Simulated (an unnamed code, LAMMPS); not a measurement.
# Glassy 44SiO2-56MgO (mol %) (83 atoms): cost and accuracy of settings, part 2 of 3

Aim: see how far forces, energy, pressure and gap of glassy 44SiO2-56MgO (mol %) (83 atoms) move when the settings change, and what each change costs. A setting counts as converged where the r.m.s. difference of forces stays under 1 % of the r.m.s. force.

unnamed code; Kohn-Sham DFT, PBE, PAW (set soft_2), plane waves.

The cell: 15 Si, 19 Mg and 49 O. The quench rate of 30 K/ps is orders of magnitude faster than experiment. The starting topology of bonds comes from the classical model. Only the Γ point is sampled in the main run, in a cell whose shortest periodic width is 10 Å.

So far. Step 4 (K-mesh 2×2×2): Forces differ from the reference by 5.5 meV/Å r.m.s., 0.38 % of their size, within a tolerance of 1 %; the energy by -1.8 meV/atom and the pressure by +0.02 GPa.

## 5. Functional r2SCAN (500 eV)

The meta-GGA r2SCAN uses the kinetic energy density as well as the density and its gradient. Besides, the cutoff goes from 420 to 500 eV.

This step: Kohn-Sham DFT, r2SCAN, PAW (set soft_2), plane waves (unnamed code).

The input, input.yaml:

```yaml
crystal:
  lattice:
    - [10.00689, 0.0, 0.0]
    - [0.0, 10.00689, 0.0]
    - [0.0, 0.0, 10.00689]
  atoms:
    [... the 83 atom lines of step 3 ...]
kpoints:
  mp_grid: { grid: [1, 1, 1] }
hamiltonian:
  xc: r2scan
scf:
  occupations: { method: fixed }
output:
  forces: true
  stress: true
  populations: true
  dos:
    method: { smearing: { sigma: 0.1 } }
    de: 0.1
    projected: { site_lists: { Mg: [Mg], O: [O], Si: [Si] } }
  eigenvalues: true
```

Command:

```console
dft run input.yaml --threads 4 --pin off --max-ram 8192MiB --backend cpu --events-out ev --progress --plain --runs-dir out
```

Numbers of over 12 decimals in the logs are rounded to 6 here.

The log of the run:

```text
[...]
Crystal: 83 atoms, lattice volume = 1002.068 Å³
Basis set: ecut = 500 eV, 25413 PW (Γ), exchange–correlation on 300×300×300 points (64 copies of the dense FFT grid, shifted against one another)
Bands: 355, of which v1, the nominal top of the filled ones, is band 272 counted from 1 (271 counted from 0)
Symmetry: 1 space group operations
[...]
k-points: 1
[...]
SCF iter   1: F=—  HF=-74154.388016 eV  |F-HF|=—  |Δ(HF+E_count)|=         —  Δρ=8.60e-3  dr2=6.51e-1  dr2_τ=5.55e0  ethr=1.77e-3  ⟨swp⟩=5.0  Hψ=1214  notcnv=0  defer=79
[...]
SCF iter   8: F=—  HF=-74156.637588 eV  |F-HF|=—  |Δ(HF+E_count)|=   9.79e-7  Δρ=8.05e-6  dr2=5.35e-7  dr2_τ=7.30e-8  ethr=3.68e-10  ⟨swp⟩=2.0  Hψ=473  notcnv=0  defer=78
SCF iter   9: F=-74156.637588 eV  HF=-74156.637588 eV  |F-HF|=2.34e-8  |Δ(HF+E_count)|=   2.24e-8  Δρ=1.81e-6  dr2=3.28e-8  dr2_τ=3.10e-9  ethr=1.84e-11  ⟨swp⟩=14.0  Hψ=2163  notcnv=0
SCF 1 converged in 9 iterations: F = -74156.637588 eV  dr2 = 3.28e-8
[...]
SCF converged after 9 iterations
Free energy (F): -74156.637588 eV
[...]
Internal energy: -74156.637588 eV  (E = F + TS)
E sigma→0 (E₀):  -74156.637588 eV
Fermi energy:    4.691557 eV
[...]
Σ components = -74156.637588   (vs F -74156.637588, Δ=0.00e0)
--- Forces (eV/Å), atoms counted from 1 ---
  atom   1  Si     0.01595175     1.32354612    -0.92286793
  atom   2  Si    -1.27355191    -1.92905211     0.65535074
  atom   3  Si     0.69771848     1.27676152     1.24990782
  atom   4  Si    -4.81056012    -3.04191746     0.29267016
[...]
atom  83  O      2.51787787     1.81005530     0.95388136
  max |Σ_I F_I| component: 2.12e-4 eV/Å
--- Stress (GPa, compression-positive) ---
        2.242671      -0.482000      -1.673096
       -0.481994       0.822813      -0.801356
       -1.673092      -0.801362      -0.386798
  P = ⅓ Tr σ = 0.8929 GPa (8.929 kbar)
--- Band table (eV) ---
[...]
--- Löwdin populations: 83 sites ---
  site symbol       q [e]
     0     Si      2.2068
     1     Si      2.2481
     2     Si      2.2612
[...]
82      O      6.8503
  spilling = 0.010307 (of n_electrons = 544.000000)
```

It took 2.8 min on 4 threads of Arm Neoverse N1, shared host; peak memory 2.6 GiB; 4.5 min of CPU time.

Forces differ from the reference by 133 meV/Å r.m.s., 9.1 % of their size; the pressure by -4.8 GPa and the gap by +0.61 eV.

## 6. Cutoff 500 eV

The basis is enlarged, to see how much basis error the reference still holds. It goes from 420 to 500 eV.

This step: Kohn-Sham DFT, PBE, PAW (set soft_2), plane waves (unnamed code).

input.yaml, the sections that differ from step 5:

```yaml
hamiltonian:
  xc: pbe
output:
  forces: true
  stress: true
  populations: true
  dos:
    method: { smearing: { sigma: 0.15 } }
    de: 0.1
    projected: { site_lists: { Mg: [Mg], O: [O], Si: [Si] } }
  eigenvalues: true
basis:
  ecutwfc: "500 eV"
# crystal, kpoints, scf: as in step 5
```

The log of the run:

```text
[...]
Crystal: 83 atoms, lattice volume = 1002.068 Å³
Basis set: ecut = 500 eV, 25413 PW (Γ), exchange–correlation on 150×150×150 points (8 copies of the dense FFT grid, shifted against one another)
Bands: 355, of which v1, the nominal top of the filled ones, is band 272 counted from 1 (271 counted from 0)
Symmetry: 1 space group operations
[...]
k-points: 1
[...]
SCF iter   1: F=—  HF=-73988.034075 eV  |F-HF|=—  |Δ(HF+E_count)|=         —  Δρ=2.22e-3  dr2=6.65e-2  ethr=1.77e-3  ⟨swp⟩=5.0  Hψ=1214  notcnv=0  defer=79
[...]
SCF iter   8: F=—  HF=-73988.020628 eV  |F-HF|=—  |Δ(HF+E_count)|=   1.10e-6  Δρ=7.63e-6  dr2=4.67e-7  ethr=3.05e-10  ⟨swp⟩=2.0  Hψ=473  notcnv=0  defer=78
SCF iter   9: F=-73988.020628 eV  HF=-73988.020628 eV  |F-HF|=1.03e-8  |Δ(HF+E_count)|=   1.98e-9  Δρ=2.05e-6  dr2=3.82e-8  ethr=1.84e-11  ⟨swp⟩=15.0  Hψ=2311  notcnv=0
SCF 1 converged in 9 iterations: F = -73988.020628 eV  dr2 = 3.82e-8
[...]
SCF converged after 9 iterations
Free energy (F): -73988.020628 eV
[...]
Internal energy: -73988.020628 eV  (E = F + TS)
E sigma→0 (E₀):  -73988.020628 eV
Fermi energy:    5.103075 eV
[...]
Σ components = -73988.020628   (vs F -73988.020628, Δ=0.00e0)
--- Forces (eV/Å), atoms counted from 1 ---
  atom   1  Si     0.11990571     1.26418823    -0.98424546
  atom   2  Si    -1.28264522    -1.97891153     0.68042441
  atom   3  Si     0.57791867     1.34367054     1.21018437
  atom   4  Si    -4.77798824    -2.99844652     0.27418310
[...]
atom  83  O      2.51097487     1.86047013     0.97966709
  max |Σ_I F_I| component: 6.39e-5 eV/Å
--- Stress (GPa, compression-positive) ---
        6.935777      -0.399076      -1.588225
       -0.399075       5.717807      -0.750786
       -1.588225      -0.750784       4.436882
  P = ⅓ Tr σ = 5.6968 GPa (56.968 kbar)
--- Band table (eV) ---
[...]
--- Löwdin populations: 83 sites ---
  site symbol       q [e]
     0     Si      2.2749
     1     Si      2.3159
     2     Si      2.3293
[...]
82      O      6.8166
  spilling = 0.010430 (of n_electrons = 544.000000)
```

Run time: 82 s. Hardware: 4 threads; peak memory 1.5 GiB.

Forces differ from the reference by 0.63 meV/Å r.m.s., 0.043 % of their size, well within a tolerance of 1 %; the energy by -3.0 meV/atom.

## 7. JTH PAW set (1380 eV)

The potentials are swapped, which tests an error that a higher cutoff doesn't remove. Both sets freeze the same number of core electrons. Besides, the cutoff goes from 420 to 1380 eV.

This step: Kohn-Sham DFT, PBE, PAW (jth set), plane waves (unnamed code).

input.yaml, the sections that differ from step 6:

```yaml
hamiltonian:
  xc: pbe
  pseudopotentials: { kind: paw, source: jth }
output:
  forces: true
  stress: true
  populations: intrinsic
  dos:
    method: { smearing: { sigma: 0.08 } }
    de: 0.1
    projected: { site_lists: { Mg: [Mg], O: [O], Si: [Si] } }
  eigenvalues: true
# crystal, kpoints, scf: as in step 6
# basis: removed
```

The log of the run:

```text
Warning: <dir> the checks of this Si dataset prove no rule for summing its radial tables, as where they were carried onto another mesh than they were made on, and Gregory's rule is taken, under which a leading mesh point left out moves its sums only by what lay on the interval it spanned. [...]
Warning: <dir> the checks of this Mg dataset prove no rule for summing its radial tables, as where they were carried onto another mesh than they were made on, and Gregory's rule is taken, under which a leading mesh point left out moves its sums only by what lay on the interval it spanned. [...]
Warning: <dir> the checks of this O dataset prove no rule for summing its radial tables, as where they were carried onto another mesh than they were made on, and Gregory's rule is taken, under which a leading mesh point left out moves its sums only by what lay on the interval it spanned. [...]
[...]
Crystal: 83 atoms, lattice volume = 1002.068 Å³
Basis set: ecut = 1380 eV, 116681 PW (Γ), exchange–correlation on 300×300×300 points (8 copies of the dense FFT grid, shifted against one another)
Bands: 355, of which v1, the nominal top of the filled ones, is band 272 counted from 1 (271 counted from 0)
Symmetry: 1 space group operations
[...]
k-points: 1
[...]
SCF iter   1: F=—  HF=-74023.270545 eV  |F-HF|=—  |Δ(HF+E_count)|=         —  Δρ=9.31e-2  dr2=1.07e2  ethr=3.10e-3  ⟨swp⟩=5.0  Hψ=1568  notcnv=0  defer=81
[...]
SCF iter  11: F=—  HF=-73988.495289 eV  |F-HF|=—  |Δ(HF+E_count)|=   1.01e-6  Δρ=1.25e-5  dr2=1.20e-6  ethr=8.84e-10  ⟨swp⟩=2.0  Hψ=471  notcnv=0  defer=78
SCF iter  12: F=-73988.495290 eV  HF=-73988.495290 eV  |F-HF|=5.80e-8  |Δ(HF+E_count)|=   2.07e-7  Δρ=2.51e-6  dr2=5.82e-8  ethr=1.84e-11  ⟨swp⟩=23.0  Hψ=3461  notcnv=0
SCF 1 converged in 12 iterations: F = -73988.495290 eV  dr2 = 5.82e-8
[...]
SCF converged after 12 iterations
Free energy (F): -73988.495290 eV
[...]
Internal energy: -73988.495290 eV  (E = F + TS)
E sigma→0 (E₀):  -73988.495290 eV
Fermi energy:    5.403161 eV
[...]
Σ components = -73988.495290   (vs F -73988.495290, Δ=0.00e0)
--- Forces (eV/Å), atoms counted from 1 ---
  atom   1  Si     0.02618539     1.22276560    -0.96767969
  atom   2  Si    -1.25762198    -1.88456491     0.63891953
  atom   3  Si     0.62564325     1.30868013     1.21579205
  atom   4  Si    -4.65203975    -2.92653711     0.26150676
[...]
atom  83  O      2.44847568     1.77989072     0.95241779
  max |Σ_I F_I| component: 9.87e-5 eV/Å
--- Stress (GPa, compression-positive) ---
        5.980193      -0.425480      -1.619158
       -0.425480       4.694384      -0.784837
       -1.619158      -0.784837       3.482547
  P = ⅓ Tr σ = 4.7190 GPa (47.190 kbar)
--- Band table (eV) ---
[...]
--- intrinsic populations: 83 sites ---
  site symbol       q [e]
     0     Si      2.2456
     1     Si      2.2858
     2     Si      2.2980
[...]
82      O      6.9344
  spilling = -0.000000 (of n_electrons = 544.000000)
```

The job ended after 4.6 min (4 threads; peak memory 7.2 GiB).

Notices of the run: radial quadrature taken.

Keys that differ from the reference: hamiltonian.pseudopotentials.kind = "paw" and hamiltonian.pseudopotentials.source = "jth".

Forces differ from the reference by 90 meV/Å r.m.s., 6.2 % of their size; the pressure by -0.97 GPa and the gap by -0.0074 eV.

## 8. Dispersion D3(BJ)+ATM

Semilocal functionals miss long-range dispersion, so a term for it is added. Such a term doesn't depend on the density, so the levels stay.

This step: Kohn-Sham DFT, PBE+D3(BJ) with three-body term, PAW (set soft_2), plane waves (unnamed code).

input.yaml, the sections that differ from step 7:

```yaml
hamiltonian:
  xc: pbe
  dispersion: d3bjatm
output:
  forces: true
  stress: true
  populations: true
  dos:
    method: { smearing: { sigma: 0.1 } }
    de: 0.1
    projected: { site_lists: { Mg: [Mg], O: [O], Si: [Si] } }
  eigenvalues: true
# crystal, kpoints, scf: as in step 7
```

The log of the run:

```text
[...]
Crystal: 83 atoms, lattice volume = 1002.068 Å³
Basis set: ecut = 420 eV, 19549 PW (Γ), exchange–correlation on 144×144×144 points (8 copies of the dense FFT grid, shifted against one another)
Bands: 355, of which v1, the nominal top of the filled ones, is band 272 counted from 1 (271 counted from 0)
Symmetry: 1 space group operations
[...]
k-points: 1
[...]
SCF iter   1: F=—  HF=-74002.010518 eV  |F-HF|=—  |Δ(HF+E_count)|=         —  Δρ=1.98e-3  dr2=6.47e-2  ethr=1.77e-3  ⟨swp⟩=5.0  Hψ=1214  notcnv=0  defer=79
[...]
SCF iter   8: F=—  HF=-74002.001472 eV  |F-HF|=—  |Δ(HF+E_count)|=   1.12e-6  Δρ=7.10e-6  dr2=4.10e-7  ethr=3.15e-10  ⟨swp⟩=2.0  Hψ=472  notcnv=0  defer=78
SCF iter   9: F=-74002.001472 eV  HF=-74002.001472 eV  |F-HF|=1.01e-8  |Δ(HF+E_count)|=   2.65e-8  Δρ=2.05e-6  dr2=4.01e-8  ethr=1.84e-11  ⟨swp⟩=16.0  Hψ=2190  notcnv=0
SCF 1 converged in 9 iterations: F = -74002.001472 eV  dr2 = 4.01e-8
[...]
SCF converged after 9 iterations
Free energy (F): -74002.001472 eV
[...]
Internal energy: -74002.001472 eV  (E = F + TS)
E sigma→0 (E₀):  -74002.001472 eV
Fermi energy:    5.102874 eV
[...]
Σ components = -74002.001472   (vs F -74002.001472, Δ=0.00e0)
--- Forces (eV/Å), atoms counted from 1 ---
  atom   1  Si     0.11362130     1.27623417    -0.98678887
  atom   2  Si    -1.28732631    -1.96562522     0.67798795
  atom   3  Si     0.58640148     1.34278890     1.21610540
  atom   4  Si    -4.78019754    -3.00452476     0.27968397
[...]
atom  83  O      2.51211992     1.85913065     0.97597622
  max |Σ_I F_I| component: 7.07e-5 eV/Å
--- Stress (GPa, compression-positive) ---
        4.650995      -0.389517      -1.590376
       -0.389517       3.454463      -0.755941
       -1.590376      -0.755940       2.141679
  P = ⅓ Tr σ = 3.4157 GPa (34.157 kbar)
--- Band table (eV) ---
[...]
--- Löwdin populations: 83 sites ---
  site symbol       q [e]
     0     Si      2.2740
     1     Si      2.3150
     2     Si      2.3284
[...]
82      O      6.8176
  spilling = 0.010372 (of n_electrons = 544.000000)
```

It took 43 s on 4 threads; peak memory 1.3 GiB.

Forces differ from the reference by 5.0 meV/Å r.m.s., 0.35 % of their size; the pressure by -2.3 GPa.

## 9. Cutoff 250 eV

A lower cutoff means fewer plane waves; the question is what that does to the forces. It goes from 420 to 250 eV.

This step: Kohn-Sham DFT, PBE, PAW (set soft_2), plane waves (unnamed code).

input.yaml, the sections that differ from step 8:

```yaml
hamiltonian:
  xc: pbe
output:
  forces: true
  stress: true
  populations: true
  dos:
    method: { smearing: { sigma: 0.15 } }
    de: 0.1
    projected: { site_lists: { Mg: [Mg], O: [O], Si: [Si] } }
  eigenvalues: true
basis:
  ecutwfc: "250 eV"
# crystal, kpoints, scf: as in step 8
```

The log of the run:

```text
Warning: basis.ecutwfc = 250 eV is below the records' recommended 420 eV, and the density's cutoff is lower with it unless basis.ecutrho_ratio is high enough to keep the records' density cutoff: compare with a run at a higher cutoff
[...]
Crystal: 83 atoms, lattice volume = 1002.068 Å³
Basis set: ecut = 250 eV, 9045 PW (Γ), exchange–correlation on 108×108×108 points (8 copies of the dense FFT grid, shifted against one another)
Bands: 355, of which v1, the nominal top of the filled ones, is band 272 counted from 1 (271 counted from 0)
Symmetry: 1 space group operations
[...]
k-points: 1
[...]
SCF iter   1: F=—  HF=-73896.665836 eV  |F-HF|=—  |Δ(HF+E_count)|=         —  Δρ=5.15e-2  dr2=8.44e0  ethr=1.77e-3  ⟨swp⟩=5.0  Hψ=1269  notcnv=0  defer=80
[...]
SCF iter  10: F=-73894.888587 eV  HF=-73894.888587 eV  |F-HF|=1.22e-8  |Δ(HF+E_count)|=   1.87e-8  Δρ=1.42e-6  dr2=2.19e-8  ethr=1.84e-11  ⟨swp⟩=14.0  Hψ=2138  notcnv=0
SCF 1 converged in 10 iterations: F = -73894.888587 eV  dr2 = 2.19e-8
[...]
SCF converged after 10 iterations
Free energy (F): -73894.888587 eV
[...]
Internal energy: -73894.888587 eV  (E = F + TS)
E sigma→0 (E₀):  -73894.888587 eV
Fermi energy:    5.121601 eV
[...]
--- Forces (eV/Å), atoms counted from 1 ---
  atom   1  Si     0.02166190     1.14532856    -0.97289299
  atom   2  Si    -1.33796438    -1.86911097     0.69927256
  atom   3  Si     0.65463648     1.35869801     1.16931981
  atom   4  Si    -4.41610418    -2.94298638     0.15773539
  atom   5  Si    -0.66903435     0.19142561     0.93748548
  atom   6  Si     0.78377849    -0.03579655    -0.83449908
  atom   7  Si    -3.07988688     0.46539576    -2.03745788
  atom   8  Si    -2.16489677     1.00177071    -1.39618679
  atom   9  Si    -1.23037997    -1.18765061    -0.93437961
  atom  10  Si    -0.01102122    -1.06684010     0.69656262
  atom  11  Si    -2.22034941     1.43706363    -2.53751880
  atom  12  Si     3.29545590    -0.44423757     2.60776592
  atom  13  Si    -1.71184586    -2.99415269     0.46650710
  atom  14  Si     0.96239732     3.60382052     2.18872902
[...]
atom  82  O      0.03612189    -0.89351561    -0.82809230
  atom  83  O      2.38246593     1.84716502     0.99268031
  max |Σ_I F_I| component: 7.67e-4 eV/Å
--- Stress (GPa, compression-positive) ---
        8.589990      -0.418216      -1.530019
       -0.418215       7.118905      -0.753554
       -1.530019      -0.753553       5.657623
  P = ⅓ Tr σ = 7.1222 GPa (71.222 kbar)
--- Band table (eV) ---
[...]
--- Löwdin populations: 83 sites ---
  site symbol       q [e]
     0     Si      2.2404
     1     Si      2.2803
     2     Si      2.2940
[...]
82      O      6.8481
  spilling = 0.008906 (of n_electrons = 544.000000)
```

The job ended after 30 s (4 threads; peak memory 0.75 GiB).

The program notes that the cutoff lies under the one recommended for these potentials.

Forces differ from the reference by 154 meV/Å r.m.s., 11 % of their size, far over a tolerance of 1 %; the energy by +1119 meV/atom, the pressure by +1.4 GPa and the gap by -0.13 eV. The setting is coarser than the default on purpose.

## 10. The ladder side by side

Differences are against the plane-wave reference (Kohn-Sham DFT, PBE, PAW (set soft_2), plane waves), whose r.m.s. force component is 1.46 eV/Å. Energies are set beside the reference only for runs with its functional, potentials and electron count. The program adds a Pulay correction for the finite basis to its stress, so pressure follows the cutoff otherwise than in a code without one. Times are for 4 threads of Arm Neoverse N1, shared host. The reference's time includes Bader charges, ELF and grids, which some other runs skip.

| run | Δ force, r.m.s. (meV/Å) | share of r.m.s. force (%) | Δ energy (meV/atom) | Δ pressure (GPa) | Δ gap (eV) | cycles | time | host memory (GiB) |
| --- | --- | --- | --- | --- | --- | --- | --- | --- |
| reference | - | - | - | - | - | 9 | 11 min | 1.3 |
| k-mesh 2×2×2 | 5.54 | 0.38 | -1.82 | 0.02 | 0.0011 | 9 | 6.7 min | 6.2 |
| functional r2SCAN (500 eV) | 133 | 9.11 | - | -4.79 | 0.610 | 9 | 2.8 min | 2.6 |
| cutoff 500 eV | 0.632 | 0.0434 | -3.01 | 0.0127 | 9.0e-4 | 9 | 82 s | 1.5 |
| JTH PAW set (1380 eV) | 90.3 | 6.20 | - | -0.965 | -0.0074 | 12 | 4.6 min | 7.2 |
| dispersion D3(BJ)+ATM | 5.04 | 0.346 | - | -2.27 | 0 | 9 | 43 s | 1.3 |
| cutoff 250 eV | 154 | 10.6 | 1119 | 1.44 | -0.126 | 10 | 30 s | 0.75 |

(Part 2 of 3 ends here.)

[Logs are printed without paths, hosts, clocks, repeated set-up lines and the standing remarks that a program may print on its own settings, such as how far it seeks lower states.]

[Hosts, paths, dates, database ids (printed as entryN), source tags and the programs' standing remarks are cut or masked in the printed files.]
